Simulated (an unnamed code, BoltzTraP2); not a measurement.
## Band extrema and thermoelectric coefficients of CsCuBr2 (invented, alpha-NaFeO2 type)

Wanted: the gap, valleys, effective masses and constant-relaxation-time transport of CsCuBr2 (invented, alpha-NaFeO2 type).

Calculated with the unnamed code; DFT PBE, scalar-relativistic, plane waves, PAW.

This is a report of a sequence of runs, with most program output left out.

## 1. The starting structure

The structure is trigonal, space group R-3m (No. 166). The conventional cell has a = 4.497 Å, b = 4.497 Å, c = 22.032 Å, α = 90.00°, β = 90.00°, γ = 120.00°. Cs has 6 Br at 3.18 Å nearest. Cu has 6 Br at 3.18 Å nearest. Br has 3 Cs at 3.18 Å and 3 Cu at 3.18 Å nearest. Farther neighbours and most contacts between anions are not listed.

## 2. A first look on a coarse mesh

A coarse mesh with broad smearing shows cheaply whether there is a gap and how far the cell is from rest. The later settings follow from it.

input.yaml reads:

```yaml
crystal:
  lattice:
    - [2.2486, 1.29823, 7.343895]
    - [-2.2486, 1.29823, 7.343895]
    - [0.0, -2.596459, 7.343895]
  atoms:
    - { symbol: Cs, position: [1.0, 0.0, 0.0] }
    - { symbol: Cu, position: [0.5, 0.5, 0.5] }
    - { symbol: Br, position: [0.25, 0.25, 0.25] }
    - { symbol: Br, position: [0.75, 0.75, 0.75] }
kpoints:
  mp_grid: { grid: [6, 6, 6] }
hamiltonian:
  xc: pbe
scf:
  occupations: { method: gaussian, width: 0.1 }
output:
  forces: true
  stress: true
  eigenvalues: true
```

Launch:

```bash
$ dft run input.yaml --threads 2 --pin off --max-ram 5120MiB --backend cpu --events-out ev --progress --plain --runs-dir out
```

Elapsed: 4.2 s, on 2 threads of Arm Neoverse V1, shared host; peak memory 0.44 GiB; 8.2 s of CPU time.

Numbers from this step:

* free energy: -17864.2043 eV
* pressure: 3.026 GPa
* energy per atom: -4466.0511 eV
* volume per atom: 32.16 Å³
* VBM k: 0, 0, -0.5
* CBM k: 0, 0, 0
* gap on the ground-state mesh: 1.136 eV
* direct gap on the ground-state mesh: 1.292 eV

Force by atom:

```csv
atom,x (eV/Å),y (eV/Å),z (eV/Å),size
Cs1,0.00,0.00,0.00,0.00
Cu2,0.00,0.00,0.00,0.00
Br3,0.00,0.00,-2.08,2.08
Br4,0.00,0.00,2.08,2.08
```

The cell starts compressed (3.0 GPa), and the mesh shows a gap of 1.14 eV.

## 3. Rough relaxation

The start is far from rest, so a rough relaxation on the coarse mesh comes first.

Edit input.yaml of step 2 so:

```diff
@@ -20 +20,6 @@
   eigenvalues: true
+relax:
+  adjacent_minimum: "off"
+  f_tol: 0.05
+  max_steps: 80
+  cell: { stress_tol: 0.5 }
```

Elapsed: 32 s, on 2 threads; peak memory 0.45 GiB; 63 s of CPU time.

Relaxation path:

```csv
step,energy less that of the first step (eV),largest force component (eV/Å),pressure (GPa),volume (Å³)
1,0.0000,2.0768,3.03,128.63
2,-0.6981,1.3227,0.44,132.15
3,-1.1075,0.7087,-0.48,130.35
4,-1.2744,0.0821,-0.03,124.91
5,-1.2823,0.0324,-0.10,125.00
6,-1.2894,0.0156,-0.05,123.98
7*,-1.2886,0.0156,-0.05,123.98
```

Relaxation steps marked * repeat the geometry before them on a plane-wave basis chosen anew for their cell, so energy and pressure can jump there.

Forces are held to the 12 operations that the run works with; a distortion that breaks them can't arise in this run.

```csv
"conventional cell, symmetrised",before,after,change
a (Å),4.497,4.312,-4.1 %
b (Å),4.497,4.312,-4.1 %
c (Å),22.032,23.104,+4.9 %
volume (Å³/atom),32.16,31.00,-3.6 %
```

The atoms that moved most (Å, as changes of fractional coordinates times the final cell):

```csv
atom,dx,dy,dz,length
Br4,0.000,0.000,0.595,0.595
Br3,0.000,0.000,-0.595,0.595
```

This step gave:

* free energy: -17865.4929 eV
* pressure: -0.05326 GPa
* energy per atom: -4466.3732 eV
* volume per atom: 31.00 Å³
* VBM k: -0.5, -0.5, -0.5
* gap on the ground-state mesh: 1.079 eV
* direct gap on the ground-state mesh: 1.126 eV

The relaxation ends with a largest force component of 0.016 eV/Å and a pressure of -0.05 GPa.

## 4. Relaxation

Band edges move by tens of meV for each per cent of volume, so cell and ions are relaxed before anything is read from the bands.

input.yaml reads:

```yaml
crystal:
  lattice:
    - [2.1557699665, 1.2446345452, 7.7012273599]
    - [-2.1557699665, 1.2446345452, 7.7012273599]
    - [0.0, -2.4892685661, 7.7012274447]
  atoms:
    - { symbol: Cs, position: [1.0, 0.0, 0.0] }
    - { symbol: Cu, position: [0.5, 0.5, 0.5] }
    - { symbol: Br, position: [0.2242637619, 0.2242637619, 0.2242637619] }
    - { symbol: Br, position: [0.7757362381, 0.7757362381, 0.7757362381] }
kpoints:
  mp_grid: { grid: [9, 9, 9] }
hamiltonian:
  xc: pbe
scf:
  occupations: { method: gaussian, width: 0.02 }
output:
  forces: true
  stress: true
  eigenvalues: true
  write_density: true
  write_potential: true
  elf: true
  volumetric_format: npy
relax:
  adjacent_minimum: "off"
  f_tol: 0.005
  max_steps: 80
  cell: { stress_tol: 0.05 }
```

The job ended after 36 s (2 threads; peak memory 0.57 GiB).

Step by step:

```csv
step,energy less that of the first step (eV),largest force component (eV/Å),pressure (GPa),volume (Å³)
1,0.0000,0.0156,-0.05,123.98
2,-0.0002,0.0013,-0.01,123.78
3*,-0.0002,0.0014,-0.01,123.78
```

Relaxation steps marked * repeat the geometry before them on a plane-wave basis chosen anew for their cell, so energy and pressure can jump there.

The run keeps the 12 symmetry operations that it works with, so distortions that break them were not tested.

```csv
"conventional cell, symmetrised",before,after,change
a (Å),4.312,4.312,+0.0 %
b (Å),4.312,4.312,+0.0 %
c (Å),23.104,23.063,-0.2 %
volume (Å³/atom),31.00,30.95,-0.2 %
```

The relaxed structure:

```xyz
4
Lattice="2.1559 1.2447 7.6876 -2.1559 1.2447 7.6876 0.0000 -2.4895 7.6876" Properties=species:S:1:pos:R:3 pbc="T T T"
Cs    2.1559    1.2447    7.6876
Cu    0.0000    0.0000   11.5313
Br    0.0000    0.0000    5.1756
Br    0.0000    0.0000   17.8871
```

This step gave:

```
free energy                         : -17865.4932 eV
pressure                            : -0.01153 GPa
energy per atom                     : -4466.3733 eV
volume per atom                     : 30.95 Å³
VBM k                               : 0.4444, 0.4444, 0.4444
gap on the ground-state mesh        : 1.090 eV
direct gap on the ground-state mesh : 1.137 eV
```

Electrostatic potential energy in the ac plane of the conventional cell at fractional y = 0.000, with atoms of Cs and Cu and Br within 0.2 Å of it. With pseudopotentials it is smooth inside the atoms' cores, unlike the true potential.

Ten even steps from '0' (-45 eV) to '9' (10 eV), each cell a mean:
```
55578999998655
89999999999998
99999999999999
99999999999999
45799999999864
00389999999610
78999999999998
99999888889999
99999888899999
99999999999999
99999999999999
12689999999741
34699999999853
99999999999999
99999999999999
99999888889999
99999888899999
67899999999986
00289999999600
56899999999976
99999999999999
99999999999999
88899999999988
44568999997544
```
Columns run along a (4.3 Å; values clipped at the 3rd and 97th percentile), rows up along c (23.1 Å), edges of the conventional cell, whose origin can differ from the input's. Atoms in or near the plane, at fractional coordinates: Cs at (0.00, 0.00), Cu at (0.00, 0.50), Br at (0.00, 0.22), Br at (0.00, 0.78).

ELF in the ac plane of the conventional cell at fractional y = 0.000, with atoms of Cs and Cu and Br within 0.2 Å of it. It is the smooth field of the valence electrons, not physical close to the nuclei.

Values, 24 rows by 14 columns, each cell a mean:
```
0.55 0.68 0.81 0.74 0.49 0.19 0.04 0.03 0.08 0.32 0.63 0.81 0.78 0.60
0.40 0.35 0.24 0.15 0.17 0.28 0.41 0.44 0.36 0.22 0.13 0.17 0.29 0.38
0.01 0.02 0.06 0.19 0.39 0.55 0.64 0.66 0.61 0.49 0.29 0.11 0.03 0.01
0.23 0.19 0.13 0.10 0.13 0.18 0.21 0.21 0.19 0.15 0.11 0.11 0.16 0.22
0.65 0.73 0.74 0.58 0.32 0.13 0.09 0.08 0.10 0.20 0.44 0.67 0.75 0.68
0.21 0.43 0.79 0.82 0.62 0.29 0.08 0.05 0.15 0.45 0.74 0.84 0.66 0.28
0.76 0.73 0.61 0.42 0.22 0.11 0.11 0.12 0.10 0.14 0.30 0.51 0.68 0.76
0.14 0.10 0.08 0.14 0.33 0.54 0.67 0.70 0.63 0.45 0.22 0.08 0.08 0.12
0.00 0.01 0.04 0.12 0.27 0.41 0.49 0.50 0.46 0.35 0.20 0.07 0.01 0.01
0.02 0.03 0.04 0.09 0.16 0.23 0.27 0.28 0.26 0.20 0.13 0.07 0.03 0.02
0.11 0.10 0.10 0.18 0.37 0.57 0.67 0.68 0.63 0.49 0.28 0.14 0.10 0.10
0.51 0.34 0.18 0.11 0.13 0.19 0.25 0.26 0.23 0.17 0.12 0.14 0.24 0.44
0.38 0.27 0.16 0.12 0.17 0.27 0.35 0.36 0.32 0.21 0.13 0.13 0.20 0.33
0.09 0.08 0.10 0.20 0.39 0.57 0.66 0.67 0.63 0.50 0.29 0.13 0.08 0.08
0.01 0.02 0.03 0.07 0.12 0.17 0.20 0.21 0.19 0.15 0.09 0.05 0.02 0.02
0.01 0.01 0.04 0.15 0.34 0.51 0.60 0.62 0.56 0.44 0.26 0.09 0.02 0.01
0.24 0.18 0.11 0.11 0.25 0.45 0.59 0.62 0.54 0.37 0.18 0.11 0.14 0.22
0.78 0.78 0.71 0.54 0.30 0.12 0.06 0.06 0.08 0.19 0.41 0.63 0.76 0.78
0.14 0.39 0.78 0.82 0.62 0.29 0.08 0.05 0.15 0.44 0.74 0.84 0.64 0.22
0.71 0.72 0.65 0.46 0.24 0.11 0.09 0.09 0.09 0.15 0.33 0.56 0.70 0.72
0.13 0.11 0.08 0.10 0.16 0.24 0.28 0.29 0.27 0.21 0.13 0.08 0.09 0.12
0.01 0.02 0.05 0.17 0.39 0.57 0.66 0.68 0.63 0.50 0.29 0.12 0.03 0.02
0.55 0.49 0.36 0.21 0.14 0.20 0.31 0.34 0.26 0.17 0.17 0.28 0.43 0.53
0.40 0.58 0.82 0.81 0.59 0.23 0.04 0.02 0.10 0.40 0.71 0.84 0.73 0.46
```
Columns run along a (4.3 Å), rows up along c (23.1 Å), edges of the conventional cell, whose origin can differ from the input's. Atoms in or near the plane, at fractional coordinates: Cs at (0.00, 0.00), Cu at (0.00, 0.50), Br at (0.00, 0.22), Br at (0.00, 0.78).

Valence density in the ac plane of the conventional cell at fractional y = 0.000, with atoms of Cs and Cu and Br within 0.2 Å of it. It is the smooth field of the valence electrons, not physical close to the nuclei.

Ten steps, logarithmic in the rise over the least value, from '0' (0 e/Å³) to '9' (25 e/Å³), each cell a mean:
```
23321000001233
10000000000001
00000111100000
00000011000000
33210000001223
23321000001232
22100000000112
00000111100000
00000011100000
00000000000000
00000111100000
97410000000259
86310000000247
00000111100000
00000000000000
00000111100000
00000011100000
22110000000122
23321000001332
22210000001122
00000011100000
00000111100000
11100000000011
23321000001332
```
Columns run along a (4.3 Å), rows up along c (23.1 Å), edges of the conventional cell, whose origin can differ from the input's. Atoms in or near the plane, at fractional coordinates: Cs at (0.00, 0.00), Cu at (0.00, 0.50), Br at (0.00, 0.22), Br at (0.00, 0.78).

## 5. Tighter thresholds

The runs that follow take small differences, which need a base closer to rest than an ordinary relaxation gives.

input.yaml reads:

```yaml
crystal:
  lattice:
    - [2.1559474287, 1.2447370028, 7.6875617512]
    - [-2.1559474287, 1.2447370028, 7.6875617512]
    - [0.0, -2.4894734821, 7.6875618359]
  atoms:
    - { symbol: Cs, position: [1.0, 0.0, 0.0] }
    - { symbol: Cu, position: [0.5, 0.5, 0.5] }
    - { symbol: Br, position: [0.2244139426, 0.2244139426, 0.2244139426] }
    - { symbol: Br, position: [0.7755860574, 0.7755860574, 0.7755860574] }
kpoints:
  mp_grid: { grid: [9, 9, 9] }
hamiltonian:
  xc: pbe
scf:
  occupations: { method: fixed }
output:
  forces: true
  stress: true
  eigenvalues: true
relax:
  adjacent_minimum: "off"
  f_tol: 0.001
  max_steps: 60
  cell: { stress_tol: 0.01 }
```

It took 50 s on 2 threads; peak memory 0.56 GiB; 98 s of CPU time.

The steps of the relaxation:

```csv
step,energy less that of the first step (eV),largest force component (eV/Å),pressure (GPa),volume (Å³)
1,0.0000,0.0014,-0.01,123.78
2,0.0000,0.0023,0.00,123.74
3,0.0000,0.0009,0.01,123.71
4,0.0000,0.0004,0.00,123.74
5*,0.0000,0.0005,0.00,123.74
```

Relaxation steps marked * repeat the geometry before them on a plane-wave basis chosen anew for their cell, so energy and pressure can jump there.

Forces are held to the 12 operations that the run works with; a distortion that breaks them can't arise in this run.

```csv
"conventional cell, symmetrised",before,after,change
a (Å),4.312,4.315,+0.1 %
b (Å),4.312,4.315,+0.1 %
c (Å),23.063,23.027,-0.2 %
volume (Å³/atom),30.95,30.94,-0.0 %
```

Final coordinates:

```cif
data_structure
_symmetry_space_group_name_H-M 'P 1'
_symmetry_Int_Tables_number 1
_cell_length_a 8.0698
_cell_length_b 8.0698
_cell_length_c 8.0698
_cell_angle_alpha 31.010
_cell_angle_beta 31.010
_cell_angle_gamma 31.010
_cell_volume 123.74
loop_
_atom_site_label
_atom_site_type_symbol
_atom_site_fract_x
_atom_site_fract_y
_atom_site_fract_z
_atom_site_occupancy
Cs1 Cs 0.00000 0.00000 0.00000 1
Cu2 Cu 0.50000 0.50000 0.50000 1
Br3 Br 0.22439 0.22439 0.22439 1
Br4 Br 0.77561 0.77561 0.77561 1
```

Numbers from this step:

| Item | Value |
| --- | --- |
| pressure | 0.004736 GPa |
| volume per atom | 30.94 Å³ |
| gap on the ground-state mesh | 1.093 eV |
| direct gap on the ground-state mesh | 1.140 eV |

## 6. Bands over the whole zone

Transport needs the bands over the whole zone. They are solved at fixed density on 18×18×18 points, with empty bands.

input.yaml reads:

```yaml
crystal:
  lattice:
    - [2.1572609563, 1.245495368, 7.6757010014]
    - [-2.1572609563, 1.245495368, 7.6757010014]
    - [0.0, -2.4909902135, 7.6757010862]
  atoms:
    - { symbol: Cs, position: [1.0, 0.0, 0.0] }
    - { symbol: Cu, position: [0.5, 0.5, 0.5] }
    - { symbol: Br, position: [0.2243872455, 0.2243872455, 0.2243872455] }
    - { symbol: Br, position: [0.7756127545, 0.7756127545, 0.7756127545] }
kpoints:
  mp_grid: { grid: [9, 9, 9] }
  band_path:
    path:
      - [[0.0, 0.0, 0.0], [0.5, 0.5, 0.5], [0.81578012, 0.18421988, 0.5]]
      - [[0.5, -0.18421988, 0.18421988], [0.5, 0.0, 0.0], [0.0, 0.0, 0.0], [0.34210994, -0.34210994, 0.0]]
      - [[0.65789006, 0.0, 0.34210994], [0.5, 0.0, 0.5], [0.0, 0.0, 0.0]]
    npoints: 8
hamiltonian:
  xc: pbe
scf:
  occupations: { method: gaussian, width: 0.01 }
  n_extra_bands: 10
output:
  eigenvalues: true
  boltztrap: { nscf_kmesh: [18, 18, 18] }
checkpoint:
  read: start.run
  write: ck
  compress: false
  write_wavefunctions: false
  write_every: 100000
```

Run time: 54 s. Hardware: 2 threads; peak memory 1.1 GiB; 1.8 min of CPU time.

This step gave:

```
free energy : -17865.4933 eV
```

Electronic bands along the path, in eV, zero at the Fermi level of the run; v1 is the highest filled band, c1 the lowest empty one:

```csv
point,v4,v3,v2,v1,c1,c2,c3,c4
Γ,-1.30,-1.21,-0.59,-0.59,0.55,2.44,3.17,4.12
halfway,-1.30,-1.21,-0.57,-0.57,0.96,2.25,3.00,4.17
T,-1.29,-1.21,-0.55,-0.55,1.56,1.94,2.75,4.23
halfway,-1.19,-1.17,-0.82,-0.65,2.15,2.78,3.11,4.01
H2,-1.16,-1.14,-0.79,-0.74,2.75,3.44,3.74,4.76
jump to H0,-1.16,-1.14,-0.79,-0.74,2.75,3.44,3.74,4.76
halfway,-1.18,-1.17,-0.77,-0.75,2.58,2.71,4.15,4.42
L,-1.22,-1.19,-0.74,-0.59,2.07,2.47,3.45,5.15
halfway,-1.19,-1.15,-0.82,-0.63,1.89,2.59,3.41,4.46
Γ,-1.30,-1.21,-0.59,-0.59,0.55,2.44,3.17,4.12
halfway,-1.18,-1.17,-0.80,-0.74,2.20,2.96,3.22,4.40
S0,-1.15,-1.15,-0.80,-0.74,2.74,3.51,3.73,4.83
jump to S2,-1.15,-1.15,-0.80,-0.74,2.74,3.51,3.73,4.83
halfway,-1.19,-1.18,-0.81,-0.67,2.38,2.48,4.14,4.75
F,-1.23,-1.19,-0.83,-0.65,1.95,2.05,3.98,4.98
halfway,-1.19,-1.15,-0.76,-0.61,2.08,2.70,3.07,4.24
Γ,-1.30,-1.21,-0.59,-0.59,0.55,2.44,3.17,4.12
```

The path shows an indirect gap of 1.09 eV (valence top at T, conduction bottom at Γ). The least direct gap is 1.14 eV.

## 7. Curvature at the band edges

Central differences along 13 directions give the curvature at each extremum. Two step lengths are used, which the caption names.

input.yaml, the sections that differ from step 6:

```yaml
kpoints:
  mp_grid: { grid: [9, 9, 9] }
output:
  eigenvalues: true
  eigenstates:
    kpoints:
      - [0.0, 0.0, 0.0]
      - [0.00274671, -0.00274671, 0.0]
      - [0.001585814, 0.001585814, -0.003171627]
      - [0.009773006, 0.009773006, 0.009773006]
      - [0.003063557, -0.000820877, -0.002242679]
      - [0.000820877, -0.003063557, 0.002242679]
      - [0.008852776, 0.004968342, 0.006910559]
      - [-0.004968342, -0.008852776, -0.006910559]
      [... 151 more points cut here ...]
# crystal, hamiltonian, scf, checkpoint: as in step 6
```

Run time: 21 s. Hardware: 2 threads; peak memory 0.55 GiB.

Numbers from this step:

- gap: 1.092 eV
- least direct gap at the extrema: 1.14 eV

Principal masses from central differences at 0.008 and 0.03 1/Å; none where several bands meet, where no mass tensor could be fitted or where the gap at the point is too small for a parabola. Band extrema:

```csv
band,point,k1,k2,k3,valleys in the zone,degeneracy,E - E_VBM (eV),direct gap there (eV),m1 (m_e),m2 (m_e),m3 (m_e),DOS mass of one valley (m_e),conductivity mass (m_e),non-parabolicity (1/eV)
conduction,Γ,0,0,0,1,1,1.092,1.14,0.282,0.282,0.327,0.296,0.296,-
valence,T,-0.5,-0.5,-0.5,1,2,0,2.11,-,-,-,-,-,-
valence,L,0,0,-0.5,3,1,-0.0444,2.656,1.04,3.38,12.8,3.55,2.24,-
```

Cartesian directions of the cell. Directional masses, by row:

```csv
band,point,branch from the edge,offset from the edge (eV),m along 100 (m_e),m along 010 (m_e),m along 001 (m_e),m along 110 (m_e),m along 101 (m_e),m along 011 (m_e),m along 111 (m_e)
conduction,Γ,1,0,0.282,0.282,0.327,0.282,0.303,0.303,0.296
valence,T,1,0,3.13,3.13,5.46,3.13,4.67,2.6,5.71
valence,T,2,0,0.837,0.838,5.46,0.837,1.38,1.79,1.05
valence,L,1,0,1.03,7.33,4.2,1.81,1.67,3.5,1.96
```

Band alignment, in eV, zero at the valence-band maximum:

```csv
,energy (eV)
conduction Γ,1.09
valence T,0.00
valence T,0.00
valence L,-0.04
```

The refined gap is 1.092 eV, within a few meV of the value on the ground-state mesh. Spin–orbit coupling is left out, and with these heavy atoms it can move the edges and change the masses.

[end of part 1 of 2]

[Launcher and loader lines and one remark on files are left out of these logs.]

[Logs are printed without paths, hosts, clocks, repeated set-up lines and the standing remarks that a program may print on its own settings, such as how far it seeks lower states.]

[Hosts, paths, dates, database ids (printed as entryN), source tags and the programs' standing remarks are cut or masked in the printed files.]
